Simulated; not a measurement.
# Twisted h-SiC/h-AlN monolayer on bilayer, 46.83° (114 atoms) in motion

How do the atoms of twisted h-SiC/h-AlN monolayer on bilayer, 46.83° (114 atoms) move, and what local order do they keep?

Main program and level: unnamed code; Kohn-Sham DFT, PBE+D4, PAW (set soft_2), plane waves.

**1. Starting point**

The cell holds 114 atoms: 38 Si, 38 C, 19 Al and 19 N. Its edges and angles: a = 13.578 Å, b = 13.578 Å, c = 18.580 Å, α = 90.0°, β = 90.0°, γ = 120.0°. It derives from SiC and AlN. h-SiC (a = 3.1 Å) under h-AlN (a = 3.13 Å), monolayer on bilayer, commensurate cell of 19 unit cells a layer, twist 46.83 deg, both strained to the mean lattice constant; facing planes 3.19, 3.39 Å apart; 12 Å of vacuum; layers as built, displaced by a Gaussian of 0.01 Å. Regions: layer 1, 38 atoms (19 Si and 19 C); layer 2, 38 atoms (19 Si and 19 C); layer 3, 38 atoms (19 Al and 19 N). Vacuum lies along c.

Before any run, some limits are plain. Only the Γ point is sampled, in a cell whose shortest periodic width is 12 Å.

**2. Dynamics started at 300 K**

Without a thermostat the total energy must stay constant, which tests forces and time step. The time step is 1.0 fs.

input.yaml

```yaml
crystal:
  lattice:
    - [13.578, 0.0, 0.0]
    - [-6.789, 11.75889, 0.0]
    - [0.0, 0.0, 18.58]
  atoms:
    - { symbol: Si, position: [0.17627, 0.77215, 0.32384] }
    - { symbol: C, position: [0.1922, 0.64884, 0.32337] }
    - { symbol: Si, position: [0.28126, 0.03567, 0.32338] }
    - { symbol: C, position: [0.29895, 0.91187, 0.32316] }
    - { symbol: Si, position: [0.12298, 0.14044, 0.32304] }
    - { symbol: C, position: [0.14028, 0.01714, 0.32249] }
    - { symbol: Si, position: [0.22764, 0.4031, 0.32355] }
    - { symbol: C, position: [0.24421, 0.28159, 0.32172] }
    - { symbol: Si, position: [0.33462, 0.66778, 0.3224] }
    - { symbol: C, position: [0.35167, 0.54485, 0.3227] }
    - { symbol: Si, position: [0.43996, 0.93049, 0.3229] }
    - { symbol: C, position: [0.4553, 0.80679, 0.32347] }
    - { symbol: Si, position: [0.38645, 0.29806, 0.32223] }
    - { symbol: C, position: [0.40558, 0.17666, 0.32327] }
    - { symbol: Si, position: [0.49162, 0.56002, 0.32385] }
    - { symbol: C, position: [0.50829, 0.43832, 0.3234] }
    - { symbol: Si, position: [0.59615, 0.82448, 0.32184] }
    - { symbol: C, position: [0.61397, 0.70218, 0.32336] }
    - { symbol: Si, position: [0.70217, 0.08843, 0.32214] }
    - { symbol: C, position: [0.71962, 0.96524, 0.32204] }
    - { symbol: Si, position: [0.5435, 0.19388, 0.32217] }
    - { symbol: C, position: [0.56136, 0.07014, 0.32387] }
    - { symbol: Si, position: [0.64857, 0.45462, 0.32302] }
    - { symbol: C, position: [0.66586, 0.33329, 0.32353] }
    - { symbol: Si, position: [0.75393, 0.71864, 0.32266] }
    - { symbol: C, position: [0.77116, 0.59606, 0.3224] }
    - { symbol: Si, position: [0.86077, 0.98318, 0.32354] }
    - { symbol: C, position: [0.87775, 0.86001, 0.32245] }
    - { symbol: Si, position: [0.8066, 0.35013, 0.3222] }
    - { symbol: C, position: [0.82345, 0.22833, 0.32322] }
    - { symbol: Si, position: [0.91204, 0.61486, 0.32271] }
    - { symbol: C, position: [0.92988, 0.49114, 0.32374] }
    - { symbol: Si, position: [0.01636, 0.87586, 0.32215] }
    - { symbol: C, position: [0.0339, 0.75435, 0.32365] }
    - { symbol: Si, position: [0.96621, 0.24666, 0.32252] }
    - { symbol: C, position: [0.98199, 0.12251, 0.32176] }
    - { symbol: Si, position: [0.07028, 0.50889, 0.32299] }
    - { symbol: C, position: [0.08825, 0.38729, 0.3229] }
    - { symbol: Si, position: [0.2975, 0.91173, 0.49549] }
    - { symbol: C, position: [0.31614, 0.78917, 0.49423] }
    - { symbol: Si, position: [0.4031, 0.17589, 0.49454] }
    - { symbol: C, position: [0.42108, 0.05384, 0.49484] }
    - { symbol: Si, position: [0.24503, 0.27987, 0.49533] }
    - { symbol: C, position: [0.26266, 0.156, 0.49467] }
    - { symbol: Si, position: [0.35014, 0.54329, 0.4951] }
    - { symbol: C, position: [0.36775, 0.42164, 0.49428] }
    - { symbol: Si, position: [0.45671, 0.80803, 0.49428] }
    - { symbol: C, position: [0.47329, 0.68271, 0.49428] }
    - { symbol: Si, position: [0.56116, 0.06983, 0.49439] }
    - { symbol: C, position: [0.57825, 0.94717, 0.49442] }
    - { symbol: Si, position: [0.50658, 0.43749, 0.49423] }
    - { symbol: C, position: [0.52688, 0.31477, 0.4935] }
    - { symbol: Si, position: [0.61353, 0.70209, 0.4944] }
    - { symbol: C, position: [0.63158, 0.57947, 0.49614] }
    - { symbol: Si, position: [0.72, 0.96564, 0.4948] }
    - { symbol: C, position: [0.73682, 0.84297, 0.49459] }
    - { symbol: Si, position: [0.82455, 0.22732, 0.49402] }
    - { symbol: C, position: [0.84234, 0.10637, 0.49509] }
    - { symbol: Si, position: [0.66622, 0.33376, 0.49423] }
    - { symbol: C, position: [0.68374, 0.20972, 0.49371] }
    - { symbol: Si, position: [0.77123, 0.59629, 0.49422] }
    - { symbol: C, position: [0.78958, 0.47326, 0.49399] }
    - { symbol: Si, position: [0.87649, 0.8589, 0.49557] }
    - { symbol: C, position: [0.89373, 0.73581, 0.4944] }
    - { symbol: Si, position: [0.98184, 0.12315, 0.49434] }
    - { symbol: C, position: [0.00079, 0.0009, 0.49436] }
    - { symbol: Si, position: [0.92812, 0.48998, 0.49502] }
    - { symbol: C, position: [0.94653, 0.36915, 0.49545] }
    - { symbol: Si, position: [0.03543, 0.75384, 0.49451] }
    - { symbol: C, position: [0.05352, 0.63229, 0.49374] }
    - { symbol: Si, position: [0.14234, 0.01811, 0.4949] }
    - { symbol: C, position: [0.1574, 0.89285, 0.49512] }
    - { symbol: Si, position: [0.08714, 0.38617, 0.49381] }
    - { symbol: C, position: [0.10424, 0.26165, 0.49464] }
    - { symbol: Si, position: [0.19203, 0.64844, 0.49535] }
    - { symbol: C, position: [0.20982, 0.52551, 0.4943] }
    - { symbol: Al, position: [0.75563, 0.03379, 0.67646] }
    - { symbol: "N", position: [0.77276, 0.17541, 0.6773] }
    [... 30 atom lines left out ...]
    - { symbol: Al, position: [0.07062, 0.5626, 0.67719] }
    - { symbol: "N", position: [0.08738, 0.7023, 0.67701] }
    - { symbol: Al, position: [0.91183, 0.29733, 0.67768] }
    - { symbol: "N", position: [0.92881, 0.43775, 0.67627] }
    - { symbol: Al, position: [0.96478, 0.7187, 0.67717] }
    - { symbol: "N", position: [0.98306, 0.85978, 0.67701] }
kpoints:
  mp_grid: { grid: [1, 1, 1] }
hamiltonian:
  xc: pbe
  dispersion: d4
scf:
  occupations: { method: fermi_dirac, width: 0.05 }
output:
  forces: true
md:
  timestep: 1.0
  n_steps: 83
  ensemble: nve
  temperature: 300
  initial_velocities: maxwell_boltzmann
  seed: 9355
```

Command:

```
$ dft run input.yaml --threads 4 --pin off --max-ram 8192MiB --backend cpu --events-out ev --progress --plain --runs-dir out
```

Numbers of over 12 decimals in the logs are rounded to 6 here.

The log of the run:

```text
Warning: md: disabling space-group detection — thermal motion breaks the input geometry's symmetry, so no spatial operation reduces the k-mesh or symmetrises the density; time reversal is kept, so that k and −k are solved as one point where they differ and the mesh holds both, and exact exchange and, on two spinor components, a DFT+U term hold to it where the run has them: [...]
Engine: dft, aarch64-unknown-linux-gnu
Pseudopotentials: kind: paw
Pseudopotential: Si, paw, valence charge 4, recommended cutoff 420 eV (normal), Si.paw
Pseudopotential: C, paw, valence charge 4, recommended cutoff 420 eV (normal), C.paw
Pseudopotential: Al, paw, valence charge 3, recommended cutoff 420 eV (normal), Al.paw
Pseudopotential: N, paw, valence charge 5, recommended cutoff 420 eV (normal), N.paw
[... 5 lines on functional and potentials left out ...]
Crystal: 114 atoms, lattice volume = 2966.524 Å³
Basis set: ecut = 420 eV, 57987 PW (Γ), exchange–correlation on 192×192×250 points (8 copies of the dense FFT grid, shifted against one another)
Bands: 342, of which v1, the nominal top of the filled ones, is band 228 counted from 1 (227 counted from 0)
Symmetry: 1 space group operations
k-points: 1
[... 9 lines on functional and potentials left out ...]
Initial density: superposition of atomic densities (neutral atoms: chi_scale 0, normalization atom), corrected by the library's trained network
Initial wavefunctions: pseudopotential atomic-orbital guess
Functional: x = pbe(κ = 0.804, μ = 0.219515), c = pbe(β = 0.066725)
SCF iter   1: F=—  HF=-51241.190696 eV  |F-HF|=—  |Δ(HF+E_count)|=         —  Δρ=2.44e-3  dr2=3.35e-1  ethr=1.77e-3  ⟨swp⟩=10.0  Hψ=2202  notcnv=0  defer=61
preconditioner: auto → Resta (q_TF=auto, 1.997 Å⁻¹)  ε∞=3.0  [insulator: Δε(μ)=2.500 eV  Ē_g=10.394 eV  σ=0.050 eV  W_gap=1.00  n_scr=412 (ndim 8)  ℏωp=14.6 eV  f_vac=0.427  D(μ)=0.00/eV (n_scr^D=0)  ε∞_Penn≈3.0  vacuum switching on, ρ_ref=7.8e-3 e/Å³]
SCF iter   2: F=—  HF=-51241.159326 eV  |F-HF|=—  |Δ(HF+E_count)|=   3.14e-2  Δρ=1.23e-3  dr2=7.38e-2  ethr=7.34e-5  ⟨swp⟩=2.0  Hψ=629  notcnv=0  defer=78
SCF iter   3: F=—  HF=-51241.163129 eV  |F-HF|=—  |Δ(HF+E_count)|=   3.80e-3  Δρ=5.39e-4  dr2=1.33e-2  ethr=1.62e-5  ⟨swp⟩=2.0  Hψ=392  notcnv=0  defer=78
SCF iter   4: F=—  HF=-51241.163516 eV  |F-HF|=—  |Δ(HF+E_count)|=   3.86e-4  Δρ=1.61e-4  dr2=7.78e-4  ethr=2.92e-6  ⟨swp⟩=2.0  Hψ=467  notcnv=0  defer=78
SCF iter   5: F=—  HF=-51241.163762 eV  |F-HF|=—  |Δ(HF+E_count)|=   2.47e-4  Δρ=7.55e-5  dr2=2.14e-4  ethr=1.71e-7  ⟨swp⟩=2.0  Hψ=469  notcnv=0  defer=78
SCF iter   6: F=—  HF=-51241.163772 eV  |F-HF|=—  |Δ(HF+E_count)|=   9.62e-6  Δρ=1.97e-5  dr2=1.24e-5  ethr=4.70e-8  ⟨swp⟩=2.0  Hψ=468  notcnv=0  defer=78
SCF iter   7: F=—  HF=-51241.162960 eV  |F-HF|=—  |Δ(HF+E_count)|=   8.12e-4  Δρ=6.45e-6  dr2=1.37e-6  ethr=2.73e-9  ⟨swp⟩=2.0  Hψ=570  notcnv=0  defer=101
SCF iter   8: F=—  HF=-51241.162961 eV  |F-HF|=—  |Δ(HF+E_count)|=   5.00e-7  Δρ=3.01e-6  dr2=2.85e-7  ethr=3.00e-10  ⟨swp⟩=2.0  Hψ=468  notcnv=0  defer=101
SCF iter   9: F=-51241.162961 eV  HF=-51241.162961 eV  |F-HF|=2.66e-9  |Δ(HF+E_count)|=   4.01e-8  Δρ=7.59e-7  dr2=2.04e-8  ethr=2.19e-11  ⟨swp⟩=4.0  Hψ=1029  notcnv=0
WARN: dispersion: an atom stands within reach of a switch of its C6 between two reference coordination numbers of its element: through that C6 alone, e_disp changes by 0.025 eV or more while the distances to its neighbours run over a stretch of 0.05 Å that contains this geometry (sites counted from 0 in the run's list of atoms or, [...]
SCF 1 converged in 9 iterations: F = -51241.162961 eV  dr2 = 2.04e-8
  greatest PAW one-centre occupation: 0.792 electrons in one spin orbital (limit 2), on the N atom at site 105 (counted from 0), in its partial waves of l = 0
md step     0: t =     0.00 fs  T =   300.0 K  F+E_penalty+E_count = -51241.16296071 eV  E_kin = 4.381914 eV  conserved = -51236.78104674 eV  (9 SCF iters)
[... from here on, the SCF cycles and remarks between the steps are left out ...]
md step     1: t =     1.00 fs  T =   295.7 K  F+E_penalty+E_count = -51241.09923085 eV  E_kin = 4.318732 eV  conserved = -51236.78049882 eV  (8 SCF iters)
md step     2: t =     2.00 fs  T =   285.6 K  F+E_penalty+E_count = -51240.95094297 eV  E_kin = 4.171538 eV  conserved = -51236.77940484 eV  (8 SCF iters)
md step     3: t =     3.00 fs  T =   270.9 K  F+E_penalty+E_count = -51240.73528760 eV  E_kin = 3.957371 eV  conserved = -51236.77791709 eV  (8 SCF iters)
md step     4: t =     4.00 fs  T =   253.3 K  F+E_penalty+E_count = -51240.47578081 eV  E_kin = 3.699554 eV  conserved = -51236.77622662 eV  (7 SCF iters)
md step     5: t =     5.00 fs  T =   234.5 K  F+E_penalty+E_count = -51240.19923415 eV  E_kin = 3.424696 eV  conserved = -51236.77453783 eV  (4 SCF iters)
md step     6: t =     6.00 fs  T =   216.3 K  F+E_penalty+E_count = -51239.93245491 eV  E_kin = 3.159406 eV  conserved = -51236.77304864 eV  (3 SCF iters)
md step     7: t =     7.00 fs  T =   200.4 K  F+E_penalty+E_count = -51239.69908663 eV  E_kin = 2.927159 eV  conserved = -51236.77192785 eV  (3 SCF iters)
md step     8: t =     8.00 fs  T =   188.0 K  F+E_penalty+E_count = -51239.51697917 eV  E_kin = 2.745691 eV  conserved = -51236.77128804 eV  (3 SCF iters)
md step     9: t =     9.00 fs  T =   179.7 K  F+E_penalty+E_count = -51239.39638597 eV  E_kin = 2.625213 eV  conserved = -51236.77117339 eV  (3 SCF iters)
md step    10: t =    10.00 fs  T =   175.8 K  F+E_penalty+E_count = -51239.33917913 eV  E_kin = 2.567612 eV  conserved = -51236.77156681 eV  (7 SCF iters)
md step    11: t =    11.00 fs  T =   175.7 K  F+E_penalty+E_count = -51239.33911600 eV  E_kin = 2.566724 eV  conserved = -51236.77239211 eV  (4 SCF iters)
md step    12: t =    12.00 fs  T =   178.7 K  F+E_penalty+E_count = -51239.38305611 eV  E_kin = 2.609532 eV  conserved = -51236.77352427 eV  (3 SCF iters)
md step    13: t =    13.00 fs  T =   183.4 K  F+E_penalty+E_count = -51239.45291985 eV  E_kin = 2.678107 eV  conserved = -51236.77481265 eV  (3 SCF iters)
md step    14: t =    14.00 fs  T =   188.4 K  F+E_penalty+E_count = -51239.52811320 eV  E_kin = 2.752016 eV  conserved = -51236.77609682 eV  (3 SCF iters)
md step    15: t =    15.00 fs  T =   192.4 K  F+E_penalty+E_count = -51239.58813366 eV  E_kin = 2.810915 eV  conserved = -51236.77721896 eV  (3 SCF iters)
md step    16: t =    16.00 fs  T =   194.2 K  F+E_penalty+E_count = -51239.61508042 eV  E_kin = 2.837038 eV  conserved = -51236.77804199 eV  (3 SCF iters)
md step    17: t =    17.00 fs  T =   192.9 K  F+E_penalty+E_count = -51239.59582373 eV  E_kin = 2.817357 eV  conserved = -51236.77846623 eV  (3 SCF iters)
md step    18: t =    18.00 fs  T =   187.9 K  F+E_penalty+E_count = -51239.52362605 eV  E_kin = 2.745191 eV  conserved = -51236.77843460 eV  (3 SCF iters)
md step    19: t =    19.00 fs  T =   179.4 K  F+E_penalty+E_count = -51239.39904703 eV  E_kin = 2.621107 eV  conserved = -51236.77794042 eV  (3 SCF iters)
md step    20: t =    20.00 fs  T =   167.9 K  F+E_penalty+E_count = -51239.23001025 eV  E_kin = 2.452973 eV  conserved = -51236.77703700 eV  (7 SCF iters)
md step    21: t =    21.00 fs  T =   154.4 K  F+E_penalty+E_count = -51239.03098178 eV  E_kin = 2.255156 eV  conserved = -51236.77582585 eV  (4 SCF iters)
md step    22: t =    22.00 fs  T =   140.1 K  F+E_penalty+E_count = -51238.82129791 eV  E_kin = 2.046845 eV  conserved = -51236.77445289 eV  (4 SCF iters)
md step    23: t =    23.00 fs  T =   126.6 K  F+E_penalty+E_count = -51238.62279654 eV  E_kin = 1.849697 eV  conserved = -51236.77309921 eV  (3 SCF iters)
[...]
md step    76: t =    76.00 fs  T =   192.2 K  F+E_penalty+E_count = -51239.58198179 eV  E_kin = 2.807100 eV  conserved = -51236.77488211 eV  (4 SCF iters)
md step    77: t =    77.00 fs  T =   192.1 K  F+E_penalty+E_count = -51239.57990148 eV  E_kin = 2.805221 eV  conserved = -51236.77468037 eV  (3 SCF iters)
md step    78: t =    78.00 fs  T =   192.5 K  F+E_penalty+E_count = -51239.58575155 eV  E_kin = 2.811177 eV  conserved = -51236.77457441 eV  (3 SCF iters)
md step    79: t =    79.00 fs  T =   193.5 K  F+E_penalty+E_count = -51239.60132603 eV  E_kin = 2.826775 eV  conserved = -51236.77455055 eV  (3 SCF iters)
md step    80: t =    80.00 fs  T =   195.3 K  F+E_penalty+E_count = -51239.62710078 eV  E_kin = 2.852511 eV  conserved = -51236.77458999 eV  (7 SCF iters)
md step    81: t =    81.00 fs  T =   197.7 K  F+E_penalty+E_count = -51239.66251956 eV  E_kin = 2.887846 eV  conserved = -51236.77467376 eV  (4 SCF iters)
md step    82: t =    82.00 fs  T =   200.7 K  F+E_penalty+E_count = -51239.70624228 eV  E_kin = 2.931450 eV  conserved = -51236.77479259 eV  (4 SCF iters)
md step    83: t =    83.00 fs  T =   204.1 K  F+E_penalty+E_count = -51239.75627326 eV  E_kin = 2.981318 eV  conserved = -51236.77495479 eV  (7 SCF iters)
SCF converged after 7 iterations
Free energy (F): -51239.756273 eV
Harris-Foulkes:  -51239.756273 eV  (|F-HF|=5.46e-8)
Internal energy: -51239.756273 eV  (E = F + TS)
E sigma→0 (E₀):  -51239.756273 eV
Fermi energy:    1.710365 eV
--- Per-component energies (eV) ---
  E_band       = -2246.734501
  E_kinetic    = 7940.752637
  E_local      = -97947.780552  (includes V_loc(G=0)·N_el)
  E_nonlocal   = 3054.667240
  E_hartree    = 45771.200341
  E_xc         = -5832.145070
  E_vxc        = -6051.631585  (∫ρ·V_xc dr)
  E_paw        = -34561.904268  (= ΣΔE_a)
  E_vpaw       = -785.138196  (= ΣTr[D̂ρ^β])
  E_aug_tail   = 0.002332  (compensation charges beyond the density's cutoff)
  E_ewald      = 30362.236732
  E_disp       = -26.785666  (pairwise vdW)
  E_smearing   = -0.000000  (= −TS)
  E_closure    = -0.000000  (closes the sum)
  Σ components = -51239.756273   (vs F -51239.756273, Δ=0.00e0)
--- Forces (eV/Å), atoms counted from 1 ---
  atom   1  Si     1.09278460     0.37993169     0.17682320
  atom   2  C      0.25185157     0.22523421    -0.42860045
  atom   3  Si    -0.77509900     0.19500490    -0.23717355
  atom   4  C     -0.04285549    -0.90061953    -0.15431474
  atom   5  Si    -0.68257518    -0.07120187     0.30079664
  atom   6  C     -0.01012244    -1.76175453     0.18514492
  atom   7  Si     0.80117422    -0.79360339    -0.19693536
  atom   8  C     -0.73985736     0.31298163    -0.10877345
  atom   9  Si     0.23063323    -0.52096149     0.80177919
  atom  10  C     -0.00608271     1.32734334    -0.00424103
  atom  11  Si     0.19210410     0.25926471     0.24871963
  atom  12  C      0.49535668    -0.77622516    -0.37569075
  atom  13  Si     0.16594715    -0.23649397     0.37252827
  atom  14  C     -0.04413475     0.35578069     0.07564974
[...]
atom 113  Al     0.84663759    -0.08320148    -0.26778913
  atom 114  N     -1.32684599    -0.33949868     0.30684347
  max |Σ_I F_I| component: 8.13e-5 eV/Å
--- MD trajectory: 83 steps, t = 0.0 → 83.0 fs ---
  final state: T = 204.1 K   F+E_penalty+E_count = -51239.75627326 eV   E_kin = 2.981318 eV
  conserved energy: peak-to-peak 1.023e-2 eV (8.971e-5 eV/atom) over 83.0 fs
```

It took 19 min on 4 threads of Arm Neoverse V2, shared host; peak memory 3.4 GiB.

The column dr2 measures how far the density is from self-consistency, as an energy; F and HF (Harris–Foulkes) agree once it is small.

The program notes that the dispersion model switches parameters near this geometry and it switched symmetry off.

Rows from the run:

| time (fs) | T (K) | potential (meV/atom) | conserved (meV/atom) |
| --- | --- | --- | --- |
| 0.0 | 300 | 0.0 | 0.00 |
| 6.0 | 216 | 10.8 | 0.07 |
| 11.0 | 176 | 16.0 | 0.08 |
| 17.0 | 193 | 13.7 | 0.02 |
| 22.0 | 140 | 20.5 | 0.06 |
| 28.0 | 111 | 24.3 | 0.08 |
| 33.0 | 169 | 16.8 | 0.03 |
| 39.0 | 165 | 17.3 | 0.05 |
| 44.0 | 142 | 20.3 | 0.08 |
| 50.0 | 189 | 14.2 | 0.04 |
| 55.0 | 204 | 12.3 | 0.03 |
| 61.0 | 160 | 18.0 | 0.07 |
| 66.0 | 165 | 17.4 | 0.06 |
| 72.0 | 192 | 13.8 | 0.04 |
| 77.0 | 192 | 13.9 | 0.06 |
| 83.0 | 204 | 12.3 | 0.05 |

Mean square displacement from the first frame to the last: Si 0.018 Å², C 0.020 Å², Al 0.026 Å², N 0.044 Å².

Mean square displacement against time lag:

| time lag (fs) | Al (Å²) | C (Å²) | N (Å²) | Si (Å²) |
| --- | --- | --- | --- | --- |
| 1.0 | 1.7e-5 | 3.9e-5 | 3.2e-5 | 1.4e-5 |
| 4.0 | 2.6e-4 | 6.1e-4 | 5.0e-4 | 2.3e-4 |
| 6.0 | 5.7e-4 | 0.00131 | 0.00109 | 5.0e-4 |
| 9.0 | 0.00124 | 0.00271 | 0.00233 | 0.00106 |
| 12.0 | 0.00208 | 0.00433 | 0.00388 | 0.00179 |
| 16.0 | 0.00340 | 0.00646 | 0.00624 | 0.00291 |
| 18.0 | 0.00411 | 0.00738 | 0.00748 | 0.00351 |
| 21.0 | 0.00519 | 0.00853 | 0.00937 | 0.00443 |
| 24.0 | 0.00626 | 0.00940 | 0.0113 | 0.00536 |
| 26.0 | 0.00695 | 0.00989 | 0.0126 | 0.00598 |
| 30.0 | 0.00830 | 0.0109 | 0.0152 | 0.00724 |
| 33.0 | 0.00927 | 0.0118 | 0.0173 | 0.00821 |
| 36.0 | 0.0102 | 0.0130 | 0.0196 | 0.00920 |
| 38.0 | 0.0108 | 0.0139 | 0.0212 | 0.00986 |
| 42.0 | 0.0120 | 0.0160 | 0.0247 | 0.0112 |

Over the second half of 83 fs the temperature averages 180 K, rising from about 162 to 195 K (means over the first and last quarter of that half). The conserved energy stays within 0.090 meV/atom, peak to peak. From first frame to last N has the largest mean square displacement, 0.044 Å² at the end; the farthest move is 0.47 Å. The mean temperature of 180 K lies well off the 300 K of the input: without a thermostat, part of the starting kinetic energy flows into potential energy (about half from a start near a minimum). The run spans 0.08 ps, too short for its means to be equilibrium values.

[end of part 1 of 3]

[Logs are printed without paths, hosts, clocks, repeated set-up lines and the standing remarks that a program may print on its own settings, such as how far it seeks lower states.]

[Hosts, paths, dates, database ids (printed as entryN), source tags and the programs' standing remarks are cut or masked in the printed files.]
